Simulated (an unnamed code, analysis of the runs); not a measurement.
**A single-molecule junction: 2,6-anthracene with thiolate ends, between Au (111) faces with adatoms**

Where do the molecule's levels lie against the Fermi level, and what passes?

Method: DFT PBE, plane waves, PAW; relaxation of a junction, electrodes held but for their tips, in the first sound run; inputs show where later runs differ, in the unnamed code.

This is a report of a sequence of runs, with most program output left out.

## Step 1: The structure

The cell holds 71 atoms: 47 Au, 2 S, 14 C and 8 H. Cell: a = 8.825 Å, b = 8.825 Å, c = 26.841 Å, α = 90.0°, β = 90.0°, γ = 60.0°. Electrodes: Au (111) 3x3 face with an adatom; the apex atoms were set 12.766 Å apart; the free molecule is Sc1ccc2cc3cc(S)ccc3cc2c1. Regions: lower lead, 28 atoms (28 Au); bridge, 24 atoms (2 S, 14 C and 8 H); upper lead, 19 atoms (19 Au). The structure is stacked along c, and the current runs across the ab planes.

## Step 2: Relaxation of the scattering region

The bridge and the electrodes' tips relax, while 45 atoms stay at the lead's spacing, so that the ends still repeat as a lead.

input.yaml reads:

```yaml
crystal:
  lattice:
    - [8.8246926292, 0.0, 0.0]
    - [4.4123463146, 7.6424079975, 0.0]
    - [0.0, 0.0, 26.8408129822]
  atoms:
    - { symbol: Au, position: [0.833333333, 0.833333333, 0.0] }
    - { symbol: Au, position: [0.833333333, 0.166666667, 0.0] }
    - { symbol: Au, position: [0.833333333, 0.5, 0.0] }
    - { symbol: Au, position: [0.166666667, 0.833333333, 0.0] }
    - { symbol: Au, position: [0.166666667, 0.166666667, 0.0] }
    - { symbol: Au, position: [0.166666667, 0.5, 0.0] }
    - { symbol: Au, position: [0.5, 0.833333333, 0.0] }
    - { symbol: Au, position: [0.5, 0.166666667, 0.0] }
[... 59 atom lines left out ...]
    - { symbol: Au, position: [0.722222222, 0.055555556, 0.910517721] }
    - { symbol: Au, position: [0.055555556, 0.388888889, 0.910517721] }
    - { symbol: Au, position: [0.055555556, 0.722222222, 0.910517721] }
    - { symbol: Au, position: [0.055555556, 0.055555556, 0.910517721] }
kpoints:
  mp_grid: { grid: [2, 2, 1] }
scf:
  occupations: { method: fermi_dirac, width: 0.1 }
hamiltonian:
  xc: pbe
relax:
  constraints:
    - { sites: [0, 1, 2, 3, 4, 5, 6, 7, 8, 9, 10, 11, 12, 13, 14, 15, 16, 17, 18, 19, 20, 21, 22, 23, 24, 25, 26, 53, 54, 55, 56, 57, 58, 59, 60, 61, 62, 63, 64, 65, 66, 67, 68, 69, 70] }
  f_tol: 0.05
  max_steps: 35
```

The run is started by

```sh
dft run input.yaml --threads 4 --pin off --max-ram 16384MiB --backend cpu --events-out ev --progress --plain --runs-dir out
```

It took 44 min on 4 threads of Arm Neoverse V1, shared host; peak memory 9.2 GiB; 2.9 h of CPU time.

This run has no spin polarisation although its electron count is odd.

Relaxation path (22 of 25):

| step | energy less that of the first step (eV) | largest force component (eV/Å) |
| --- | --- | --- |
| 1 | 0.0000 | 1.6939 |
| 2 | -0.2497 | 0.8509 |
| 3 | -0.3595 | 0.3795 |
| 4 | -0.4151 | 0.1625 |
| 6 | -0.4829 | 0.1815 |
| 7 | -0.4920 | 0.4492 |
| 8 | -0.5116 | 0.1001 |
| 9 | -0.5194 | 0.0881 |
| 10 | -0.5249 | 0.0897 |
| 11 | -0.5265 | 0.1064 |
| 12 | -0.5281 | 0.0419 |
| 14 | -0.5299 | 0.0384 |
| 15 | -0.5322 | 0.0930 |
| 16 | -0.5341 | 0.0833 |
| 17 | -0.5407 | 0.0772 |
| 18 | -0.5428 | 0.1323 |
| 19 | -0.5455 | 0.0997 |
| 20 | -0.5504 | 0.0498 |
| 22 | -0.5549 | 0.0678 |
| 23 | -0.5555 | 0.1151 |
| 24 | -0.5584 | 0.0529 |
| 25 | -0.5598 | 0.0175 |

The atoms that moved most (Å):

| atom | dx | dy | dz | length |
| --- | --- | --- | --- | --- |
| H50 | 1.042 | -1.601 | 0.072 | 1.912 |
| H51 | 1.034 | -1.590 | 0.053 | 1.898 |
| C41 | 0.952 | -1.167 | 0.057 | 1.507 |
| C39 | 0.914 | -1.087 | 0.075 | 1.422 |
| H52 | 0.842 | -1.103 | 0.112 | 1.392 |
| C40 | 0.889 | -0.902 | 0.045 | 1.267 |
| S44 | 0.258 | 1.111 | -0.230 | 1.163 |
| C42 | 0.846 | -0.769 | 0.059 | 1.145 |

Numbers from this step:

| Property | Result |
| --- | --- |
| energy at zero smearing | -623453.2048 eV |

The largest force component on a free atom ends at 0.018 eV/Å, under the limit of 0.05. The apex atoms end 12.95 Å apart, and their nearest bridge atoms lie at 2.30 Å (Au–S) and 2.31 Å (Au–S).

## Step 3: Transmission between the leads

This step: DFT PBE, plane waves, PAW; transmission of a junction between electrodes (unnamed code).

The cell is now read as a scatterer between two semi-infinite leads, named by two sites one period apart. The scattering states in its self-consistent potential are matched to the leads' states at each energy. A mesh across the current samples the surface zone of the faces.

input.yaml reads:

```yaml
crystal:
  lattice:
    - [8.8246926292, 0.0, 0.0]
    - [4.4123463146, 7.6424079975, 0.0]
    - [0.0, 0.0, 26.8408129822]
  atoms:
    - { symbol: Au, position: [0.833333333, 0.833333333, 0.0] }
    - { symbol: Au, position: [0.833333333, 0.166666667, 0.0] }
    - { symbol: Au, position: [0.833333333, 0.5, 0.0] }
    - { symbol: Au, position: [0.166666667, 0.833333333, 0.0] }
    - { symbol: Au, position: [0.166666667, 0.166666667, 0.0] }
    - { symbol: Au, position: [0.166666667, 0.5, 0.0] }
    - { symbol: Au, position: [0.5, 0.833333333, 0.0] }
    - { symbol: Au, position: [0.5, 0.166666667, 0.0] }
[... 59 atom lines left out ...]
    - { symbol: Au, position: [0.722222222, 0.055555556, 0.910517721] }
    - { symbol: Au, position: [0.055555556, 0.388888889, 0.910517721] }
    - { symbol: Au, position: [0.055555556, 0.722222222, 0.910517721] }
    - { symbol: Au, position: [0.055555556, 0.055555556, 0.910517721] }
kpoints:
  mp_grid: { grid: [4, 4, 1] }
scf:
  occupations: { method: fermi_dirac, width: 0.1 }
hamiltonian:
  xc: pbe
output:
  transmission:
    leads: [[62, 8]]
    e_range: [-1.26, 1.26]
    de: 0.035
    kmesh: [4, 4]
  dos: { projected: true, e_range: [-5, 4] }
  write_potential: true
  write_density: true
  volumetric_format: npy
  elf: true
```

It took 3 h on 4 threads; peak memory 11 GiB.

Numbers from this step:

| Property | Result |
| --- | --- |
| energy at zero smearing | -623455.1028 eV |
| transmission at the energy nearest the Fermi level, one spin | 0.3427 |
| step of the lead's Hamiltonian | 45 meV |
| conductance of the junction | 0.4066 G₀ |
| conductance of the bulk lead, a 3×3 cell, mean over the mesh | 7.649 G₀ |
| channels of the bulk lead, one spin, mean over the mesh | 7.438 |

Table of transmission, one spin by energy, zero at the Fermi level:

energy (eV), transmission, one spin and a bar:
```
    -1.26      0.040 #
    -1.19      0.077 ##
    -1.16      0.807 #########################
    -1.12      0.376 ############
    -1.05      0.241 #######
    -0.98      0.357 ###########
    -0.91      0.690 #####################
    -0.84      0.970 ##############################
    -0.77      0.519 ################
    -0.70      0.260 ########
    -0.63      0.159 #####
    -0.59      0.133 ####
    -0.53      0.105 ###
    -0.46      0.094 ###
    -0.39      0.099 ###
    -0.32      0.122 ####
    -0.24      0.194 ######
    -0.17      0.417 #############
    -0.10      0.922 #############################
    -0.04      0.607 ###################
     0.00      0.343 ###########
     0.04      0.207 ######
     0.10      0.083 ##
     0.17      0.042 #
     0.24      0.024 #
     0.32      0.016 
     0.39      0.015 
     0.46      0.010 
     0.53      0.007 
     0.59      0.006 
     0.63      0.005 
     0.70      0.004 
     0.77      0.004 
     0.84      0.003 
     0.91      0.003 
     0.98      0.003 
     1.05      0.003 
     1.12      0.003 
     1.19      0.003 
     1.26      0.003
```

Table of open channels of the lead, one spin by energy, zero at the Fermi level:

energy (eV), open channels of the lead, one spin and a bar from the least value:
```
   -1.190       5.69 
   -1.085       5.69 
   -1.015       5.69 
   -0.910       5.69 
   -0.805       5.69 
   -0.700       5.69 
   -0.595       5.81 ##
   -0.490       5.81 ##
   -0.385       6.56 ###########
   -0.315       6.56 ###########
   -0.210       7.69 #########################
   -0.105       7.69 #########################
    0.000       7.44 ######################
    0.105       7.69 #########################
    0.210       7.69 #########################
    0.315       7.31 #####################
    0.385       7.31 #####################
    0.490       7.31 #####################
    0.595       7.31 #####################
    0.700       7.31 #####################
    0.805       7.31 #####################
    0.910       7.31 #####################
    1.015       7.31 #####################
    1.085       8.06 ##############################
    1.190       8.06 ##############################
```

Planar mean of the electrostatic potential energy, less the Fermi level against z:

| z (Å) | planar mean of the electrostatic potential energy, less the Fermi level (eV) |
| --- | --- |
| 0.0 | -16.2 |
| 0.5 | -10.5 |
| 1.0 | -0.0808 |
| 1.5 | -1.26 |
| 2.0 | -12.5 |
| 2.5 | -15.9 |
| 3.0 | -8.27 |
| 3.5 | 0.622 |
| 4.0 | -3.06 |
| 4.5 | -13.9 |
| 5.0 | -15.0 |
| 5.5 | -5.27 |
| 6.0 | 2.45 |
| 6.5 | 2.85 |
| 7.0 | 2.68 |
| 7.5 | 3.31 |
| 8.0 | 3.69 |
| 8.5 | 3.22 |
| 9.0 | 3.06 |
| 9.5 | 2.95 |
| 10.0 | 2.13 |
| 10.5 | 2.93 |
| 11.0 | 1.21 |
| 11.5 | 2.81 |
| 12.0 | 2.28 |
| 12.5 | 2.26 |
| 13.0 | 2.75 |
| 13.5 | 1.12 |
| 14.0 | 2.94 |
| 14.5 | 2.10 |
| 15.0 | 2.47 |
| 15.5 | 2.66 |
| 16.0 | 1.29 |
| 16.5 | 3.02 |
| 17.0 | 2.09 |
| 17.5 | 3.07 |
| 18.0 | 3.07 |
| 18.5 | 3.16 |
| 19.0 | 3.42 |
| 19.5 | 2.94 |
| 20.0 | 2.64 |
| 20.5 | 2.94 |
| 21.0 | 1.28 |
| 21.5 | -9.30 |
| 22.0 | -15.8 |
| 22.5 | -11.1 |
| 23.0 | -0.357 |
| 23.5 | -0.859 |
| 24.0 | -11.9 |
| 24.5 | -16.1 |
| 25.0 | -9.09 |
| 25.5 | 0.543 |
| 26.0 | -2.47 |
| 26.5 | -13.5 |

Projected DOS an atom over height of the atomic layer and energy from the Fermi level. Layers: Au9 Au9 Au9 Au S C2 C2 C2 C2 C2 C2 C2 S Au Au9 Au9 (hydrogen named only where alone); broadened by a Gaussian of 0.15 eV, since few k-points sample the long cell.

Ten even steps from '_' (0.00 states/eV) to '@' (4.14 states/eV), each cell a mean:
```
________________________________
________________________________
________________________________
________________________________
________________________________
________..______________..______
________________________________
________..______________..______
______....______________....____
........__________________......
::::::::__________________::::::
****++--__________________::++**
==++**++__________________==**++
--==**%%..____________....@@**==
====**@@..______________..@@**==
++==**%%__________________%%**==
====++**______..__..______**++==
====**++______..__..______++**==
##****++....__..__..__....++****
****++++__..__________..__++++**
++++==++__________________++==++
++====--__________________======
```
Columns: height of the atomic layer (Å) from 0 to 24.4 (not evenly spaced); rows upwards: energy from the Fermi level (eV) from -4.97 to 1.47.

Valence density in the cb plane at fractional x = 0.722, with atoms of Au and C and S and H within 0.2 Å of it. It is the smooth field of the valence electrons, not physical close to the nuclei.

Ten steps, logarithmic in the rise over the least value, from '0' (0 e/Å³) to '9' (13 e/Å³), each cell a mean:
```
22332223566421000000000000000000000000000000
23554212233210000000000000000000000000000000
24554211222110000000000000000000000000000000
23443212343210000000000000000000000000000000
12332224676421000000000000000000000000000000
11221135899731000000000000000000000000000000
11111136899741000000000000000000000000000000
11222125898631000000000000000000000000000000
22332223566421000000000000000000000000000000
23554212233210000000000000000000000000000000
24554211222110000000000000000000000000000000
23443212343210000000011111110000000000011111
12332224676421000001233222221111111101122222
11221135899731100001355444433222222222233434
11111136899742100001355555443333333333444555
11222125898631000001235555434454333444444555
22332223566421000000124553223554323455433355
23554212233210000000013432123554312455422245
24554211222110000000012222123554322455421234
23443212343210000000001111123444323455432233
12332224676421000000000111123343333444332222
11221135899731000000000001111222333333222221
11111136899741000000000000000111222211111110
11222125898631000000000000000000111000000000
```
Columns run along c (16.0 Å, from fractional 0.05 to 0.65 of the cell), rows up along b (8.8 Å). Atoms in or near the plane, at fractional coordinates: Au at (0.18, 0.06), Au at (0.18, 0.39), Au at (0.18, 0.72), C at (0.37, 0.36), C at (0.64, 0.34), H at (0.33, 0.41).

ELF in the cb plane at fractional x = 0.722, with atoms of Au and C and S and H within 0.2 Å of it. It is the smooth field of the valence electrons, not physical close to the nuclei.

Ten even steps from '0' (0.00) to '9' (1.00), each cell a mean:
```
12222122444322100000000000000001222100011110
23333212222221000000000000000000010000000000
23443211122211000000000000000000000000000000
22333212233221000000000000000000000000000000
12222123444322100000000000000000000000000000
11111124566532100000000000000000000000000000
11111124676532100000000000000000000000000000
11221124565432100000000000000000000000000000
12222112444321100000000000000000000000000001
23333211222211000000000000110000000000010001
23443211122211000000242111221000010000122001
22333212233221000002786323442100122100243201
12222123444322110005998656654322444212455422
11111124566532111016999668766555655544666765
11111124676532111005998348767767766766776884
11221124565432111002676136546656645755765761
12222112444321100000146664224666423555542454
23333211222211000000036762004887201588620258
23443211122110000000025642015776302588620157
22333212233211000000024443246656534655642466
12222123444321000000012344456667656766765677
11111124566532100000001234456567767766666676
11111124676532100000000123333335566644445554
11221124565432100000000012211112444321123332
```
Columns run along c (16.0 Å, from fractional 0.05 to 0.65 of the cell), rows up along b (8.8 Å). Atoms in or near the plane, at fractional coordinates: Au at (0.18, 0.06), Au at (0.18, 0.39), Au at (0.18, 0.72), C at (0.37, 0.36), C at (0.64, 0.34), H at (0.33, 0.41).

Electrostatic potential energy in the cb plane at fractional x = 0.722, with atoms of Au and C and S and H within 0.2 Å of it. With pseudopotentials it is smooth inside the atoms' cores, unlike the true potential.

Ten even steps from '0' (-38 eV) to '9' (13 eV), each cell a mean:
```
78999877899742479999999999999999999999999999
56898755789988899999999999999999999999999999
46888644789999999999999999999999999999999999
57898766789877789999999999999999999999999999
88999888898631268999999999999999999999999999
99999999998300027999999999999999999999999999
99999999998200017999999999999999999999999999
99999999998300038999999999999999999999999999
78999877899742479999999999999999999999999999
56898755789988899999999999999999999999999999
46888644789998999999999999999999999999999999
57898766789877789999999999999999999999999999
88999888898631268999999977889989999999999999
99999999998300027999999843645777899999999987
99999999997200017999999965200567877888887786
99999999998300038999999997100577721588862367
78999877899742479999999998524788720588850168
56898755789988899999999999878898754689874478
46888644789998999999999999989998733688863478
57898766789877789999999999999999732688851168
88999888898631268999999999999999866888874478
99999999998300027999999999999999999988888889
99999999998200017999999999999999999999999999
99999999998300038999999999999999999999999999
```
Columns run along c (16.0 Å, from fractional 0.00 to 0.60 of the cell; values clipped at the 3rd and 97th percentile), rows up along b (8.8 Å). Atoms in or near the plane, at fractional coordinates: Au at (0.18, 0.06), Au at (0.18, 0.39), Au at (0.18, 0.72), C at (0.37, 0.36), H at (0.33, 0.41).

By hand: the program gives 4.6711 × 10^13 S/m² over the cell's cross-section of 67.44 Å² = 6.744 × 10^-19 m², so one cell conducts 3.150 × 10^-5 S. Divided by G0 = 2e²/h = 7.748 × 10^-5 S this is 0.407 G0, a resistance of 31.7 kΩ.

The conductance is 0.407 G₀; the transmission at the nearest energy alone would give 0.343 G₀, so T(E) varies within the thermal window. The value hangs on where a semilocal functional puts the molecule's levels, which is known only roughly. The lead's Hamiltonian steps by 45.0 meV, which the program calls too much for a lead. The largest term of the program's error estimate is 121 %, from the steps of its leads' Hamiltonians or their offsets.

## Step 4: Landauer integrals

This step: Landauer integrals over the computed T(E), interpolated linearly between its energies (analysis of the runs above).

Conductance and thermopower are moments of T(E) over the thermal window; sliding the window along E stands for a gate that leaves T(E) rigid.

This step gave:

```
conductance at 300 K, interpolated from T(E) : 0.4096 G₀
thermopower at 300 K                         : 80.43 μV/K
Lorenz number over L0                        : 0.8168
```

T(E) held rigid; rough near sharp steps of T(E). Table of conductance at 300 K by shift of the leads' level:

| shift of the leads' level (eV) | conductance at 300 K (G₀) |
| --- | --- |
| -0.900 | 0.717 |
| -0.850 | 0.816 |
| -0.800 | 0.687 |
| -0.750 | 0.464 |
| -0.700 | 0.296 |
| -0.650 | 0.199 |
| -0.600 | 0.147 |
| -0.550 | 0.118 |
| -0.500 | 0.104 |
| -0.450 | 0.0980 |
| -0.400 | 0.101 |
| -0.350 | 0.116 |
| -0.300 | 0.148 |
| -0.250 | 0.220 |
| -0.200 | 0.362 |
| -0.150 | 0.579 |
| -0.100 | 0.749 |
| -0.050 | 0.662 |
| 0.000 | 0.410 |
| 0.050 | 0.214 |
| 0.100 | 0.111 |
| 0.150 | 0.0623 |
| 0.200 | 0.0385 |
| 0.250 | 0.0258 |
| 0.300 | 0.0187 |
| 0.350 | 0.0149 |
| 0.400 | 0.0128 |
| 0.450 | 0.0104 |
| 0.500 | 0.00824 |
| 0.550 | 0.00672 |
| 0.600 | 0.00569 |
| 0.650 | 0.00496 |
| 0.700 | 0.00442 |
| 0.750 | 0.00400 |
| 0.800 | 0.00371 |
| 0.850 | 0.00353 |
| 0.900 | 0.00335 |

T(E) held rigid; rough near sharp steps of T(E). Thermopower at 300 K against shift of the leads' level:

| shift of the leads' level (eV) | thermopower at 300 K (μV/K) |
| --- | --- |
| -0.900 | -32.7 |
| -0.800 | 39.0 |
| -0.750 | 61.2 |
| -0.650 | 54.7 |
| -0.550 | 26.9 |
| -0.450 | 1.67 |
| -0.400 | -13.1 |
| -0.300 | -51.3 |
| -0.200 | -71.6 |
| -0.150 | -50.6 |
| -0.050 | 40.0 |
| 0.050 | 100 |
| 0.150 | 85.5 |
| 0.200 | 70.2 |
| 0.300 | 43.3 |
| 0.400 | 25.7 |
| 0.450 | 33.1 |
| 0.550 | 27.7 |
| 0.650 | 18.6 |
| 0.750 | 13.0 |
| 0.800 | 9.32 |
| 0.900 | 8.51 |

(Part 1 of 2 ends here.)

[Logs are printed without paths, hosts, clocks, repeated set-up lines and the standing remarks that a program may print on its own settings, such as how far it seeks lower states.]

[Hosts, paths, dates, database ids (printed as entryN), source tags and the programs' standing remarks are cut or masked in the printed files.]
